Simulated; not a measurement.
# From PBE to G0W0: SnSeS (1T monolayer (Janus)), part 2 of 2

Wanted: the fundamental gap of SnSeS (1T monolayer (Janus)) with a many-body correction, and what it costs.

PBE, then G0W0 on it, plane waves, PAW. Known limits of the many-body steps: not at the basis limit; coarse mesh for a sheet; no spin-orbit coupling.

So far. Step 3 (Bands along the symmetry lines): The gap is indirect, with the least direct gap 0.39 eV higher.

## 4. The quasiparticle correction

Now the one-shot GW correction: screening in the RPA, then the self-energy of the levels asked for. This step takes PAW set soft_1 files.

This step: G0W0 on PBE, plane waves, PAW; PAW set soft_1.

input.yaml

```yaml
crystal:
  lattice:
    - [3.7883324457, 0.0, 0.0]
    - [-1.8941662229, 3.280792136, 0.0]
    - [0.0, 0.0, 29.3]
  atoms:
    - { symbol: Sn, position: [0.0, 0.0, 0.5026720531] }
    - { symbol: S, position: [0.3333333333, 0.6666666667, 0.5523797942] }
    - { symbol: Se, position: [0.6666666667, 0.3333333333, 0.4476202058] }
  periodic: [true, true, false]
kpoints:
  mp_grid: { grid: [6, 6, 1] }
hamiltonian:
  xc: pbe
  pseudopotentials: { kind: paw, paw: { folder: soft_1 } }
scf:
  occupations: { method: fixed }
  convergence: { dr2_threshold: 1.0e-10 }
gw:
  n_empty_bands: 706
  ecut_chi: 90.0
  qp_bands: [v2, c2]
  qp_kpoints: band_edges
  screening: { model: contour_deformation }
```

On the command line:

```bash
> dft run input.yaml --threads 8 --pin off --max-ram 17510MiB --backend cpu --events-out ev --progress --plain --runs-dir out
```

Numbers of over 12 decimals in the logs are rounded to 6 here.

The program printed:

```text
[...]
Crystal: 3 atoms, lattice volume = 364.162 Å³
Basis set: ecut = 420 eV, 7093 PW (Γ)
Bands: 22, of which v1, the nominal top of the filled ones, is band 18 counted from 1 (17 counted from 0)
Symmetry: 6 space group operations
[...]
k-points: 7 of 36 (time reversal used)
[...]
SCF iter   1: F=—  HF=-12396.886376 eV  |F-HF|=—  |Δ(HF+E_count)|=         —  Δρ=1.59e-2  dr2=1.52e0  ethr=3.10e-3  ⟨swp⟩=8.1  Hψ=810  notcnv=0  defer=13
[...]
SCF iter  12: F=-12396.470070 eV  HF=-12396.470070 eV  |F-HF|=1.27e-11  |Δ(HF+E_count)|=  2.00e-10  Δρ=7.91e-8  dr2=1.49e-11  ethr=1.00e-12  ⟨swp⟩=16.0  Hψ=967  notcnv=0
SCF 1 converged in 12 iterations: F = -12396.470070 eV  dr2 = 1.49e-11
[...]
G₀W₀ screening: q 1/7
[... further progress lines ...]
SCF converged after 12 iterations
Free energy (F): -12396.470070 eV
[...]
Internal energy: -12396.470070 eV  (E = F + TS)
E sigma→0 (E₀):  -12396.470070 eV
Fermi energy:    -6.252219 eV
[...]
--- Band table (eV; the first three rows and the last of 7) ---
  k-point 0: bands = [... 14 lower, -7.1455, -7.1455, -6.2522, -6.2522, -4.5986, -2.9801, -1.4557, -1.4557]
  k-point 1: bands = [... 14 lower, -7.6410, -7.4673, -7.1671, -6.3100, -3.9809, -2.2159, -1.1829, -0.9097]
  k-point 2: bands = [... 14 lower, -8.4406, -8.3476, -6.9788, -6.5290, -4.7785, -1.9087, -0.5742, -0.3193]
  k-point 6: bands = [... 14 lower, -9.7747, -9.4852, -7.1599, -7.0215, -4.2242, -0.7616, -0.6464, 0.4701]
--- G₀W₀: contour deformation, 7 samples at zero and on the imaginary axis and 3 off it, 36 q-points, 706 empty bands' worth ---
  eigenvalues of the whole cell's RPA ε∞ on this k-mesh (on a slab, of 1 + 4πα/V) = 1.1643, 2.9207, 2.9207; static W/v taken at q = 0 is 0.543168
  gw.qp_kpoints: band_edges: 6 of 7 stored k-points solved, in 1 pass; an edge of the gap read off the rows below is read off those points alone
    valence top: of the k-points left out ik 5 came nearest to being solved in a further pass, in band 18 (counted from 1, as in the quasiparticle table): it holds the edge there only if its correction is more favourable than any solved in that band by at least 0.541 eV; those differ by 0.069 eV
    conduction bottom: of the k-points left out ik 5 came nearest to being solved in a further pass, in band 19 (counted from 1, as in the quasiparticle table): it holds the edge there only if its correction is more favourable than any solved in that band by at least 0.847 eV; those differ by 0.106 eV
    ik  band        ε_KS         Σx   Σc(E_QP)       V_xc       Z   E_QP_lin       E_QP  E_QP is
     0    17     -6.2522   -17.5309     1.4599   -15.4594  0.7188    -6.8790    -6.8639  root
     0    18     -6.2522   -17.5309     1.4599   -15.4594  0.7188    -6.8790    -6.8639  root
     0    19     -4.5986   -11.1597    -2.9125   -14.5870  0.7544    -4.0775    -4.0837  root
     0    20     -2.9801    -8.1180    -3.6915   -12.2861  0.7664    -2.4970    -2.5036  root
     1    17     -7.1671   -16.9280     2.2119   -14.0124  0.6967    -7.8990    -7.8708  root
     1    18     -6.3100   -17.5848     1.5161   -15.4686  0.7157    -6.9244    -6.9101  root
     1    19     -3.9809   -11.7779    -3.1913   -15.5506  0.7324    -3.3871    -3.3995  root
     1    20     -2.2159    -7.8040    -3.7642   -12.0489  0.7653    -1.7314    -1.7352  root
     2    17     -6.9788   -17.3089     2.1319   -14.4875  0.7000    -7.6941    -7.6683  root
     2    18     -6.5290   -17.5667     1.6425   -15.3160  0.7102    -7.1533    -7.1373  root
     2    19     -4.7785   -10.7256    -3.0360   -14.2849  0.7426    -4.2471    -4.2553  root
     2    20     -1.9087    -7.8112    -3.8193   -12.1269  0.7556    -1.4098    -1.4123  root
     3    17     -6.9622   -17.3150     2.0760   -14.5571  0.6994    -7.6680    -7.6442  root
     3    18     -6.6448   -17.5596     1.7060   -15.2426  0.7070    -7.2746    -7.2558  root
     3    19     -5.2797   -10.6292    -2.8365   -13.9557  0.7454    -4.7834    -4.7897  root
     3    20     -1.9960    -7.6281    -3.8199   -11.9321  0.7701    -1.5032    -1.5120  root
     4    17     -7.2059   -16.8142     1.8811   -14.3018  0.6940    -7.8590    -7.8372  root
     4    18     -6.7424   -17.2797     1.9205   -14.6917  0.7065    -7.4311    -7.4100  root
     4    19     -3.9891   -11.7925    -3.2601   -15.6482  0.7258    -3.3787    -3.3934  root
     4    20     -1.3381    -7.8925    -4.0804   -12.5146  0.7583    -0.7833    -0.7965  root
     6    17     -7.1599   -17.2952     2.2125   -14.4306  0.6855    -7.8324    -7.8119  root
     6    18     -7.0215   -17.1464     1.9543   -14.5229  0.7016    -7.7172    -7.6906  root
     6    19     -4.2242   -11.1704    -3.2200   -14.9754  0.7279    -3.6267    -3.6392  root
     6    20     -0.7616    -7.8341    -4.0655   -12.4252  0.7449    -0.2213    -0.2359  root
```

Wall time 9.2 min (8 threads of Arm Neoverse V1, shared host); peak memory 14 GiB.

Numbers from this step:

| Quantity | Value |
| --- | --- |
| bands summed | 724 |
| plane waves in the screening matrix | 651 |
| q-points in the mesh | 36 |
| G0W0 gap on the mesh | 2.074 eV |
| k of the valence top | 0, 0, 0 |
| k of the conduction bottom | 0, -0.5, 0 |
| starting gap on the mesh | 0.9725 eV |
| Z at the valence top | 0.7188 |
| Z at the conduction bottom | 0.7454 |
| least direct G0W0 gap on the computed points | 2.466 eV |

The gap on the mesh goes from 0.97 eV to 2.07 eV, a correction of +1.10 eV. Between the two edge states, bare exchange in place of the xc potential would open the gap by 5.40 eV, and correlation takes back 4.30 eV.

Limits: finite bands, cutoff and mesh; coarse mesh for a sheet; no spin-orbit coupling. v1 is the top filled band, c1 the lowest empty one. The levels before and after the correction (eV, zero at the valence-band top of each column):

|  | conduction bottom | valence top |
| --- | --- | --- |
| Kohn-Sham | 0.97 | 0.00 |
| G0W0 | 2.07 | 0.00 |

|  | level | occupation | energy (eV) |
| --- | --- | --- | --- |
| Kohn-Sham | Γ v2-v1 | 2 | 0.000 |
| Kohn-Sham | Γ c1 | 0 | 1.654 |
| Kohn-Sham | Γ c2 | 0 | 3.272 |
| Kohn-Sham | (0 -0.5 0) v2 | 2 | -0.710 |
| Kohn-Sham | (0 -0.5 0) v1 | 2 | -0.393 |
| Kohn-Sham | (0 -0.5 0) c1 | 0 | 0.973 |
| Kohn-Sham | (0 -0.5 0) c2 | 0 | 4.256 |
| G0W0 | Γ v2-v1 | 2 | 0.000 |
| G0W0 | Γ c1 | 0 | 2.780 |
| G0W0 | Γ c2 | 0 | 4.360 |
| G0W0 | (0 -0.5 0) v2 | 2 | -0.780 |
| G0W0 | (0 -0.5 0) v1 | 2 | -0.392 |
| G0W0 | (0 -0.5 0) c1 | 0 | 2.074 |
| G0W0 | (0 -0.5 0) c2 | 0 | 5.352 |

The parts of the quasiparticle energy at the two band edges (eV; QP = start + Σx + Σc − Vxc):

| run | edge | start | Σx | Σc | Vxc | Z | QP |
| --- | --- | --- | --- | --- | --- | --- | --- |
| G0W0 | valence top | -6.25 | -17.53 | 1.46 | -15.46 | 0.72 | -6.86 |
| G0W0 | conduction bottom | -5.28 | -10.63 | -2.84 | -13.96 | 0.75 | -4.79 |

## 5. Spin-orbit coupling

Spin-orbit coupling can split or shift the edges; a non-collinear run measures by how much.

This step: DFT, PBE with spin-orbit coupling, plane waves, PAW; PAW set soft_1.

input.yaml

```yaml
crystal:
  lattice:
    - [3.7883324457, 0.0, 0.0]
    - [-1.8941662229, 3.280792136, 0.0]
    - [0.0, 0.0, 29.3]
  atoms:
    - { symbol: Sn, position: [0.0, 0.0, 0.5026720531] }
    - { symbol: S, position: [0.3333333333, 0.6666666667, 0.5523797942] }
    - { symbol: Se, position: [0.6666666667, 0.3333333333, 0.4476202058] }
  periodic: [true, true, false]
kpoints:
  mp_grid: { grid: [9, 9, 1] }
  band_path:
    path:
      - [0, 0, 0]
      - [0.5, 0, 0]
      - [0.3333333333333, 0.3333333333333, 0]
      - [0, 0, 0]
    npoints: 10
hamiltonian:
  xc: pbe
  pseudopotentials: { kind: paw_fr, paw: { folder: soft_1 } }
scf:
  occupations: { method: fermi_dirac, width: 0.02 }
  n_extra_bands: 10
magnetization:
  noncollinear: true
  spin_orbit: true
output:
  eigenvalues: true
  forces: true
  stress: true
  write_density: true
  write_potential: true
  elf: true
  volumetric_format: npy
```

The program printed:

```text
[...]
non-collinear run that drives no moment, with spin-orbit: no starting moment large enough to seed its density (crystal.atoms[].spin), no starting occupations that ask for one, no magnetisation constraint and no magnetic field, so the semilocal B_xc is pinned to zero
Crystal: 3 atoms, lattice volume = 364.162 Å³
Basis set: ecut = 420 eV, 7093 PW (Γ), exchange–correlation on 54×54×400 points (8 copies of the dense FFT grid, shifted against one another)
Bands: 46, of which v1, the nominal top of the filled ones, is band 36 counted from 1 (35 counted from 0)
Symmetry: 6 space group operations + 6 with time reversal
[...]
k-points: 12 of 81 (time reversal used)
Projection manifold: j_resolved (fully-relativistic pseudo-atomic orbitals)
[...]
SCF iter   1: F=—  HF=-12399.194798 eV  |F-HF|=—  |Δ(HF+E_count)|=         —  Δρ=1.59e-2  dr2=1.53e0  dr2_m=0.00e0 (ungated)  ethr=3.10e-3  |M|=0.00e0 ∫|m|=0.00e0 μB  |m|>n=0.0e0 m-floor=0.0e0 τ_xc=0.0e0  β_m=0.30  ⟨swp⟩=17.1  Hψ=4248  notcnv=0  defer=3
[...]
SCF iter   9: F=-12398.786932 eV  HF=-12398.786932 eV  |F-HF|=2.05e-8  |Δ(HF+E_count)|=   5.37e-7  Δρ=4.29e-6  dr2=3.96e-8  dr2_m=0.00e0 (ungated)  ethr=2.78e-10  |M|=0.00e0 ∫|m|=0.00e0 μB  |m|>n=0.0e0 m-floor=0.0e0 τ_xc=0.0e0  ⟨swp⟩=30.8  Hψ=6155  notcnv=0
SCF 1 converged in 9 iterations: F = -12398.786932 eV  dr2 = 3.96e-8
[...]
WARN: The input density's exchange-correlation potential varies sharply where the density is thin. Do not read a vacuum level from v_tot or v_xc, or from such a field of the output density. On a cell that repeats whose density bears no net charge and no dipole along the vacuum's axis use v_es (v_loc + v_h of the components); under efield.dipole_correction with no amplitude use v_es + v_field, which holds any external [...]
SCF converged after 9 iterations
Magnetization: |M| = 0.0000 μB,  M = (+0.0000, +0.0000, +0.0000) μB
Absolute magnetization: 0.0000 μB (∫|m|)
  site 0: m = (+0.0000, +0.0000, +0.0000) μB, |m| = 0.0000 μB  (R = 1.08 Å)
  site 1: m = (+0.0000, +0.0000, +0.0000) μB, |m| = 0.0000 μB  (R = 1.08 Å)
  site 2: m = (+0.0000, +0.0000, +0.0000) μB, |m| = 0.0000 μB  (R = 1.12 Å)
Free energy (F): -12398.786932 eV
[...]
Internal energy: -12398.786932 eV  (E = F + TS)
E sigma→0 (E₀):  -12398.786932 eV
Fermi energy:    -5.685253 eV
[...]
--- Forces (eV/Å), atoms counted from 1 ---
  atom   1  Sn    -0.00000000    -0.00000000     0.01259525
  atom   2  S      0.00000000     0.00000000     0.00008465
  atom   3  Se    -0.00000000    -0.00000000    -0.01272396
  max |Σ_I F_I| component: 4.41e-5 eV/Å
--- 2D stress c σ (N/m, compression-positive) ---
       -0.047893       0.000000       0.000000
        0.000000      -0.047893       0.000000
        0.000000       0.000000       0.000000
  P = ½ c Tr σ = -0.0479 N/m
--- Band table (eV; the first three rows and the last of 12) ---
  k-point 0: bands = [... 32 lower, -6.3876, -6.3876, -6.1181, -6.1181, -4.5901, -4.5901, -3.0246, -3.0246, ... 6 higher]
  k-point 1: bands = [... 32 lower, -6.9501, -6.8954, -6.2600, -6.2497, -4.1391, -4.0797, -2.4691, -2.4109, ... 6 higher]
  k-point 2: bands = [... 32 lower, -7.1121, -7.0990, -6.3740, -6.3685, -4.1634, -4.1166, -2.1345, -2.0679, ... 6 higher]
  k-point 11: bands = [... 32 lower, -7.2274, -7.1203, -7.0248, -7.0053, -4.2593, -4.1864, -0.8823, -0.7642, ... 6 higher]
  ° read free of the cell's end (the report's vacuum.weakly_bound_levels)
```

Run time: 27 s. Hardware: 8 threads; peak memory 2.4 GiB; 3.4 min of CPU time.

Numbers from this step:

| Quantity | Value |
| --- | --- |
| filled bands | 36 |
| gap | 0.8445 eV |
| valence top at | Γ |
| conduction bottom at | M |
| least direct gap | 1.357 eV |
| cell height | 29.30 Å |
| thickness between outer atoms | 3.069 Å |
| ionisation potential (top face) | 6.290 eV |
| electron affinity (top face) | 5.446 eV |

The gap stands −0.13 eV against PBE.

With spin-orbit coupling the PBE gap goes from 0.973 eV to 0.844 eV, a change of −0.128 eV, read at the same corners and edge points and on the mesh. Added to the G0W0 gap, 2.074 eV, it gives 1.946 eV.

## 6. Outcome

| Quantity | Value |
| --- | --- |
| PBE gap | 0.97 eV, indirect |
| G0W0 gap on the mesh | 2.07 eV, from k = Γ to k = (0.000, -0.500, 0.000) |
| with the spin-orbit change | 1.95 eV |
| GW settings | 6×6×1 mesh, 706 empty bands, screening to 90 eV, PAW set soft_1 files |
| known limits | not at the basis limit; coarse mesh for a sheet |

In words: G0W0 changes the gap by +1.10 eV, from 0.97 eV to 2.07 eV on the mesh: the valence edge shifts by −0.61 eV and the conduction edge by +0.49 eV on the run's own scale; in a sheet such absolute shifts are far from their band limit. Z is 0.72 and 0.75 at the edges, as usual for well-defined quasiparticles. The GW step took 9.2 min, about 186 times the 3 s of the PBE step. The run is at finite bands, cutoff and mesh; with a second rung (346 bands and 54 eV gave 2.03 eV, 724 bands and 90 eV 2.07 eV), a line in one over the bands estimates the limit at 2.11 eV on this mesh. The mesh in the plane is coarse for a sheet; gap and any exciton binding can still move on denser ones.

[Paths, hosts, dates, memory and timing lines, banners, echoed tables and standing remarks are left out of the program output.]

[Logs are printed without paths, hosts, clocks, repeated set-up lines and the standing remarks that a program may print on its own settings, such as how far it seeks lower states.]

[Runs of the session that timed out or met a known fault of the program may be left out.]

[Cells called generated may have been cut or substituted from an entry of the Crystallography Open Database or the Materials Project.]

[Hosts, paths, dates, database ids (printed as entryN), source tags and the programs' standing remarks are cut or masked in the printed files.]
